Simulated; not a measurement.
# Rock-salt NbC, an end member of the NbC–TiC series (64 atoms): geometry optimisation, part 2 of 2

How does rock-salt NbC, an end member of the NbC–TiC series (64 atoms) relax, and what do bonds, charges and levels look like afterwards?

Kohn-Sham DFT, PBE, PAW (set soft_2), plane waves.

So far. Step 3 (Relaxation): The relaxation changed the energy by -9.23 meV/atom, and atoms moved by 0.041 Å r.m.s., 0.088 Å at most.

## (4) Structure statistics after relaxation

Bonds before and after, by the cutoffs listed below:

| pair | bonds before | bonds after | mean before (Å) | mean after (Å) | spread before (Å) | spread after (Å) |
| --- | --- | --- | --- | --- | --- | --- |
| C-Nb | 192 | 192 | 2.235 | 2.235 | 0.025 | 0.025 |

Density 7.80 g/cm³, 11.16 Å³ an atom.

g(r), total and by pair (bins of 0.2 Å):

| r (Å) | total | C-C | C-Nb | Nb-Nb |
| --- | --- | --- | --- | --- |
| 2.10 | 0.70 | 0.00 | 1.41 | 0.00 |
| 2.30 | 4.63 | 0.00 | 9.25 | 0.00 |
| 2.50 | 0.00 | 0.00 | 0.00 | 0.00 |
| 2.70 | 0.00 | 0.00 | 0.00 | 0.00 |
| 2.90 | 0.00 | 0.00 | 0.00 | 0.00 |
| 3.10 | 4.51 | 10.60 | 0.00 | 7.46 |
| 3.30 | 0.80 | 0.00 | 0.00 | 3.21 |
| 3.50 | 0.00 | 0.00 | 0.00 | 0.00 |
| 3.70 | 0.00 | 0.00 | 0.00 | 0.00 |
| 3.90 | 2.37 | 0.00 | 4.74 | 0.00 |
| 4.10 | 0.00 | 0.00 | 0.00 | 0.00 |
| 4.30 | 0.09 | 0.00 | 0.00 | 0.35 |
| 4.50 | 1.25 | 2.66 | 0.00 | 2.33 |
| 4.70 | 0.00 | 0.00 | 0.00 | 0.00 |
| 4.90 | 2.29 | 0.00 | 4.58 | 0.00 |
| 5.10 | 1.98 | 0.00 | 3.96 | 0.00 |
| 5.30 | 0.00 | 0.00 | 0.00 | 0.00 |
| 5.50 | 3.56 | 7.10 | 0.00 | 7.12 |
| 5.70 | 0.00 | 0.00 | 0.00 | 0.00 |
| 5.90 | 0.00 | 0.00 | 0.00 | 0.00 |
| 6.10 | 0.00 | 0.00 | 0.00 | 0.00 |
| 6.30 | 1.33 | 2.67 | 0.00 | 2.66 |
| 6.50 | 0.00 | 0.00 | 0.00 | 0.00 |
| 6.70 | 2.96 | 0.00 | 5.93 | 0.00 |
| 6.90 | 0.00 | 0.00 | 0.00 | 0.00 |
| 7.10 | 2.14 | 4.26 | 0.00 | 4.27 |
| 7.30 | 0.67 | 0.00 | 1.34 | 0.00 |
| 7.50 | 1.27 | 0.00 | 2.54 | 0.00 |

Bonds by pair of elements; cutoffs follow the first minimum of g(r), held within bounds set by covalent radii, and pairs that aren't listed don't count as bonded:

| pair A-B | cutoff (Å) | bonds | mean length (Å) | spread (Å) | shortest (Å) | B about A | A about B |
| --- | --- | --- | --- | --- | --- | --- | --- |
| C-Nb | 2.81 | 192 | 2.23 | 0.025 | 2.19 | 6 | 6 |

How many atoms have how many bonded neighbours:

| element | mean | 6 |
| --- | --- | --- |
| C | 6 | 32 |
| Nb | 6 | 32 |

Bond angles, per cent of each kind in bins of 5°:

| angle (°) | C-Nb-C | Nb-C-Nb |
| --- | --- | --- |
| 85–90 | 38.3 | 40.0 |
| 90–95 | 41.7 | 40.0 |
| 95–100 | 0.0 | 0.0 |
| 100–105 | 0.0 | 0.0 |
| 105–110 | 0.0 | 0.0 |
| 110–115 | 0.0 | 0.0 |
| 115–120 | 0.0 | 0.0 |
| 120–125 | 0.0 | 0.0 |
| 125–130 | 0.0 | 0.0 |
| 130–135 | 0.0 | 0.0 |
| 135–140 | 0.0 | 0.0 |
| 140–145 | 0.0 | 0.0 |
| 145–150 | 0.0 | 0.0 |
| 150–155 | 0.0 | 0.0 |
| 155–160 | 0.0 | 0.0 |
| 160–165 | 0.0 | 0.0 |
| 165–170 | 0.0 | 0.0 |
| 170–175 | 0.0 | 0.0 |
| 175–180 | 20.0 | 20.0 |

Bond angles (no mean is given where the spread exceeds 20°):

| angle | count | mean (°) | spread (°) |
| --- | --- | --- | --- |
| C-Nb-C | 480 | - | - |
| Nb-C-Nb | 480 | - | - |

First main peaks of g(r), for some of the pairs, lie near 3.18 Å (C-C), 2.24 Å (C-Nb) and 3.16 Å (Nb-Nb). Counting bonds as in the table, all C atoms have 6 and all Nb atoms have 6 bonded neighbours.

## (5) Single point at the relaxed geometry

The electronic structure is read at the final geometry, in a run of its own.

input.yaml reads:

```yaml
crystal:
  lattice:
    - [8.94, 0.0, 0.0]
    - [0.0, 8.94, 0.0]
    - [0.0, 0.0, 8.94]
  atoms:
    - { symbol: Nb, position: [0.00283, 0.00336, 0.0024] }
    - { symbol: C, position: [0.25059, 0.99999, 7.0e-05] }
    - { symbol: Nb, position: [0.00286, 0.24771, 0.24678] }
    - { symbol: C, position: [0.2506, 0.25007, 0.25016] }
    [... 54 atom lines left out ...]
    - { symbol: Nb, position: [0.49598, 0.7546, 0.74988] }
    - { symbol: C, position: [0.75028, 0.75007, 0.74985] }
    - { symbol: Nb, position: [0.75153, 0.49903, 0.75114] }
    - { symbol: C, position: [0.50051, 0.5003, 0.74985] }
    - { symbol: Nb, position: [0.75032, 0.75457, 0.49558] }
    - { symbol: C, position: [0.50022, 0.75036, 0.49978] }
kpoints:
  mp_grid: { grid: [2, 2, 2] }
hamiltonian:
  xc: pbe
scf:
  occupations: { method: gaussian, width: 0.025 }
output:
  forces: true
  stress: true
  populations: intrinsic
  dos:
    method: { smearing: { sigma: 0.15 } }
    de: 0.1
    projected: { site_lists: { C: [C], Nb: [Nb] } }
  eigenvalues: true
  write_density: true
  write_potential: true
  volumetric_format: npy
  elf: true
```

Started as:

```sh
$ dft run input.yaml --threads 8 --pin off --max-ram 15872MiB --backend cpu --events-out ev --progress --plain --runs-dir out
```

Numbers of over 12 decimals in the logs are rounded to 6 here.

Output:

```text
Warning: at least one further symmetry operation maps every atom of the structure, as the run holds it, onto an atom to within 2.22e-5 (fractional), and is not used: no operation is sought that the atoms, as the run holds them, miss by more than 2.00e-5, twice crystal.symmetry.tolerance (1.0e-5). [...]
[...]
Crystal: 64 atoms, lattice volume = 714.517 Å³
Basis set: ecut = 420 eV, 13949 PW (Γ), exchange–correlation on 120×120×120 points (8 copies of the dense FFT grid, shifted against one another)
Bands: 336, of which v1, the nominal top of the filled ones, is band 272 counted from 1 (271 counted from 0)
Symmetry: 1 space group operations
[...]
k-points: 8
[...]
SCF iter   1: F=—  HF=-153737.021146 eV  |F-HF|=—  |Δ(HF+E_count)|=         —  Δρ=8.04e-3  dr2=5.79e-1  ethr=1.77e-3  ⟨swp⟩=5.4  Hψ=9752  notcnv=0  defer=145
[...]
SCF iter   6: F=-153736.884316 eV  HF=-153736.884316 eV  |F-HF|=2.55e-8  |Δ(HF+E_count)|=   2.68e-8  Δρ=3.42e-6  dr2=7.62e-8  ethr=1.84e-11  ⟨swp⟩=13.5  Hψ=18465  notcnv=0
SCF 1 converged in 6 iterations: F = -153736.884316 eV  dr2 = 7.62e-8
[...]
SCF converged after 6 iterations
Free energy (F): -153736.884316 eV
[...]
Internal energy: -153736.879512 eV  (E = F + TS)
E sigma→0 (E₀):  -153736.881914 eV
Entropy (-TS):   -0.004804 eV (-0.075 meV/atom)
Fermi energy:    18.600011 eV
[...]
--- Forces (eV/Å), atoms counted from 1 ---
  atom   1  Nb     0.00039677     0.00055510    -0.00075791
  atom   2  C      0.00009707    -0.00059786     0.00014119
  atom   3  Nb    -0.00112053     0.00129619    -0.00022421
  atom   4  C     -0.00050447     0.00011003    -0.00013034
  atom   5  Nb    -0.00013983    -0.00012511     0.00129819
  atom   6  C      0.00076619     0.00036153    -0.00022467
  atom   7  Nb     0.00050785     0.00022595    -0.00061327
  atom   8  C     -0.00067407     0.00016019     0.00013280
  atom   9  Nb     0.00012096     0.00062370     0.00011118
  atom  10  C     -0.00001026     0.00002761     0.00005551
  atom  11  Nb     0.00033596    -0.00070289     0.00049406
  atom  12  C      0.00039579     0.00036702    -0.00038634
  atom  13  Nb     0.00071898    -0.00032212    -0.00019674
  atom  14  C     -0.00045242    -0.00055046    -0.00040569
[...]
atom  63  Nb    -0.00014849     0.00092533    -0.00084629
  atom  64  C     -0.00010985     0.00080893    -0.00023713
  max |Σ_I F_I| component: 5.22e-6 eV/Å
--- Stress (GPa, compression-positive) ---
        3.630112      -0.047898       0.052086
       -0.047898       3.629917      -0.053189
        0.052086      -0.053189       3.628710
  P = ⅓ Tr σ = 3.6296 GPa (36.296 kbar)
--- Band table (eV; the first three rows and the last of 8) ---
[...]
--- intrinsic populations: 64 sites ---
  site symbol       q [e]
     0     Nb     12.3211
     1      C      4.6675
     2     Nb     12.3212
[...]
63      C      4.6844
  spilling = 0.000000 (of n_electrons = 544.000000)
```

Elapsed: 45 s, on 8 threads of Intel Xeon Platinum 8259CL at 2.50GHz (Skylake/Cascade Lake), shared host; peak memory 7.8 GiB; 5.2 min of CPU time.

The program notes that the atoms just miss a symmetry operation.

The run gave:

| Item | Value |
| --- | --- |
| free energy | -153736.8843 eV |
| free energy per atom | -2402.1388 eV/atom |
| SCF cycles | 6 |
| pressure | 3.63 GPa |
| r.m.s. force component | 0.00059 eV/Å |
| longest force | 0.00214 eV/Å |
| Fermi energy | 18.6 eV |
| levels partly filled by over 2 per cent | 3 |

Intrinsic-atomic-orbital charges by element:

| element | coordination | atoms | mean charge (e) | spread | least | most |
| --- | --- | --- | --- | --- | --- | --- |
| C | all | 32 | -0.683 | 0.0234 | -0.712 | -0.649 |
| Nb | all | 32 | 0.683 | 0.0045 | 0.679 | 0.698 |

States in the cell by windows of 1 eV, zero at the Fermi level; the larger projections on atomic orbitals stand beside the total:

| from (eV) | to (eV) | total | Nb d | C p | Nb s | C s |
| --- | --- | --- | --- | --- | --- | --- |
| -18 | -14 | 0.0 | 0.0 | 0.0 | 0.0 | 0.0 |
| -14 | -13 | 0.3 | 0.0 | 0.0 | 0.2 | 0.1 |
| -13 | -12 | 5.0 | 0.2 | 0.1 | 2.6 | 2.0 |
| -12 | -11 | 28.9 | 8.6 | 0.3 | 4.1 | 14.9 |
| -11 | -10 | 28.7 | 7.1 | 0.4 | 2.1 | 18.0 |
| -10 | -9 | 1.2 | 0.0 | 0.0 | 0.0 | 1.1 |
| -9 | -8 | 0.0 | 0.0 | 0.0 | 0.0 | 0.0 |
| -8 | -7 | 1.0 | 0.4 | 0.4 | 0.2 | 0.0 |
| -7 | -6 | 15.4 | 6.6 | 6.6 | 1.7 | 0.3 |
| -6 | -5 | 29.3 | 11.8 | 13.9 | 2.3 | 0.6 |
| -5 | -4 | 77.7 | 37.3 | 36.0 | 1.0 | 1.2 |
| -4 | -3 | 55.6 | 26.9 | 26.7 | 0.2 | 0.6 |
| -3 | -2 | 6.3 | 3.9 | 2.2 | 0.0 | 0.0 |
| -2 | -1 | 11.8 | 5.4 | 6.1 | 0.0 | 0.0 |
| -1 | 0 | 27.6 | 16.7 | 9.7 | 0.2 | 0.4 |
| 0 | 1 | 18.1 | 15.4 | 2.1 | 0.1 | 0.3 |
| 1 | 2 | 51.3 | 38.6 | 10.4 | 0.5 | 0.9 |

The stored curve holds about 289 of the 544 electrons; the rest, give or take the few that broadening carries across the Fermi level, lie in deeper levels below its range.

The levels nearest the highest filled one (over half full), pooled over k-points and spins:

| level less the highest filled one (eV) | occupation |
| --- | --- |
| -0.0373 | 1.98 |
| -0.0373 | 1.98 |
| -0.0372 | 1.98 |
| -0.0171 | 1.75 |
| 0 | 1.15 |
| 0 | 1.15 |
| 0.0574 | 0.002 |
| 0.0575 | 0.002 |
| 0.0577 | 0.002 |
| 0.0638 | 0.001 |
| 0.0638 | 0.001 |
| 0.0638 | 0.001 |

Valence density in the ac plane at fractional y = 0.000, with atoms of Nb and C within 0.2 Å of it. It is the smooth field of the valence electrons, not physical close to the nuclei.

Ten even steps from '0' (0.2 e/Å³) to '9' (5.0 e/Å³), each cell a mean:
```
9720123210289950012210049
4200011100035410001100013
0000000000001100000000000
1000012200001000012200000
2100168720012210147740012
3210399940123310279971012
2200289840023210169961012
1100035310011100025520001
0000000000000000000000000
2100001000013210001100002
8410012200158840012210037
9820123210289961023320169
9720122210169951012210159
5300011100024410001100025
1000000000000000000000001
1000012100000000012210000
2100268620012210048851012
3210499940123310179972013
3210389830022210159961012
1100145410011100024420001
0000001000000000000000000
2100001000012100000100002
8610022200157620012210037
9930123210389951023320159
```
Columns run along a (8.9 Å), rows up along c (8.9 Å). Atoms in or near the plane, at fractional coordinates: Nb at (0.00, 0.00), C at (0.25, 0.00), Nb at (0.25, 0.25), C at (0.00, 0.25), Nb at (0.00, 0.50), C at (0.25, 0.50), Nb at (0.25, 0.75), C at (0.00, 0.75), Nb at (0.50, 0.00), C at (0.75, 0.00), Nb at (0.75, 0.25), C at (0.50, 0.25), Nb at (0.50, 0.50), C at (0.75, 0.50) and more.

Electrostatic potential energy in the ac plane at fractional y = 0.000, with atoms of Nb and C within 0.2 Å of it. With pseudopotentials it is smooth inside the atoms' cores, unlike the true potential.

Values in eV, 13 rows by 16 columns, each cell a mean:
```
-46 -10  13  -7 -20  11   1 -41 -49 -10  14  -8 -19  11   6 -33
  8  15  16   9   5  14  15   7   5  14  16   9   7  15  17  10
-22  11   4 -38 -51 -13  13 -10 -22  10   3 -39 -47  -9  14  -9
-36   8   1 -45 -58 -17  12 -20 -36   7  -1 -50 -58 -15  12 -19
 10  16  15   3  -1  11  17  11   8  15  14   0  -3  11  17  12
-31   0  16   2  -6  14   8 -26 -38  -7  14   1  -6  13   6 -25
-63 -16  11 -27 -47   6   0 -50 -64 -24  11 -28 -46   4  -6 -57
-17   6  17  10   6  16  13  -5 -13   5  16   9   6  15  10 -13
  4  16  11 -10 -16   6  17  10   6  16  11 -12 -20   3  16   9
-47   5  -4 -54 -64 -19  11 -28 -46   5  -1 -54 -65 -22  10 -27
 -5  14   7 -25 -33  -2  15   3  -4  14   9 -22 -30  -2  15   3
 -6   9  16  12   9  16  14   2  -1  12  17  12  10  16  14   0
-61 -20  11 -21 -39   7  -2 -48 -56 -14  13 -22 -37   7   1 -48
```
Columns run along a (8.9 Å; values clipped at the 3rd and 97th percentile), rows up along c (8.9 Å). Atoms in or near the plane, at fractional coordinates: Nb at (0.00, 0.00), C at (0.25, 0.00), Nb at (0.25, 0.25), C at (0.00, 0.25), Nb at (0.00, 0.50), C at (0.25, 0.50), Nb at (0.25, 0.75), C at (0.00, 0.75), Nb at (0.50, 0.00), C at (0.75, 0.00), Nb at (0.75, 0.25), C at (0.50, 0.25), Nb at (0.50, 0.50), C at (0.75, 0.50) and more.

Mean intrinsic-atomic-orbital charges: C -0.68, Nb +0.68 e.

The surroundings of C26, whose charge lies farthest from its element's mean, nearest first, numbered as they follow in the input and with coordinates relative to it.

| atom | x | y | z | distance (Å) | bonds | intrinsic-atomic-orbital charge (e) |
| --- | --- | --- | --- | --- | --- | --- |
| C26 | 0.00 | 0.00 | 0.00 | 0.00 | 6 | -0.65 |
| Nb57 | 2.19 | 0.00 | -0.04 | 2.20 | 6 | 0.68 |
| Nb31 | 0.00 | 2.20 | 0.04 | 2.20 | 6 | 0.68 |
| Nb25 | -2.20 | 0.00 | 0.02 | 2.20 | 6 | 0.69 |
| Nb15 | 0.00 | -2.20 | -0.02 | 2.20 | 6 | 0.69 |
| Nb29 | -0.01 | 0.02 | 2.21 | 2.22 | 6 | 0.68 |
| Nb21 | 0.02 | -0.01 | -2.22 | 2.22 | 6 | 0.68 |
| C28 | 0.00 | 2.23 | 2.23 | 3.16 | 6 | -0.65 |
| C64 | 2.23 | 2.23 | 0.00 | 3.16 | 6 | -0.68 |
| C54 | 2.23 | 0.00 | -2.23 | 3.16 | 6 | -0.65 |

The column of bonds counts only the pairs C-Nb within 2.81 Å; other neighbours, such as metal atoms beside each other in a compound, aren't counted, and periodic images can show an atom twice.

## (6) Summary of results

| Item | Value |
| --- | --- |
| energy change in the relaxation | -9.23 meV/atom |
| r.m.s. displacement | 0.041 Å |
| largest displacement | 0.088 Å |
| free energy per atom | -2402.1388 eV/atom |
| density | 7.803 g/cm³ |
| pressure | 3.63 GPa |
| r.m.s. force component | 0.00059 eV/Å |
| wall time of the 3 DFT runs | 7 min |

What this shows: Relaxation lowers the energy by 9.23 meV/atom and moves atoms by 0.041 Å r.m.s.; the r.m.s. force component goes from 0.26 to 5.9e-4 eV/Å, the pressure goes from 3.7 to 3.6 GPa. By the final cutoffs no bond was broken or made. The r.m.s. move is of the size of the random displacements put into the start (0.035 Å r.m.s. in three dimensions). From the first step to the last the energy fell by 0.591 eV, and the largest move was 0.09 Å (Nb35). Judged within 0.08 Å, the space group went from Cm to R-3m. Counting bonds as in the table, all C atoms have 6 and all Nb atoms have 6 bonded neighbours. 3 levels are partly filled, by over 2 % (on the run's k-points): at this level the cell shows no clear gap.

Caveats: The pressure of 3.6 GPa means that a free cell would grow at this level.

[Logs are printed without paths, hosts, clocks, repeated set-up lines and the standing remarks that a program may print on its own settings, such as how far it seeks lower states.]

[Hosts, paths, dates, database ids (printed as entryN), source tags and the programs' standing remarks are cut or masked in the printed files.]
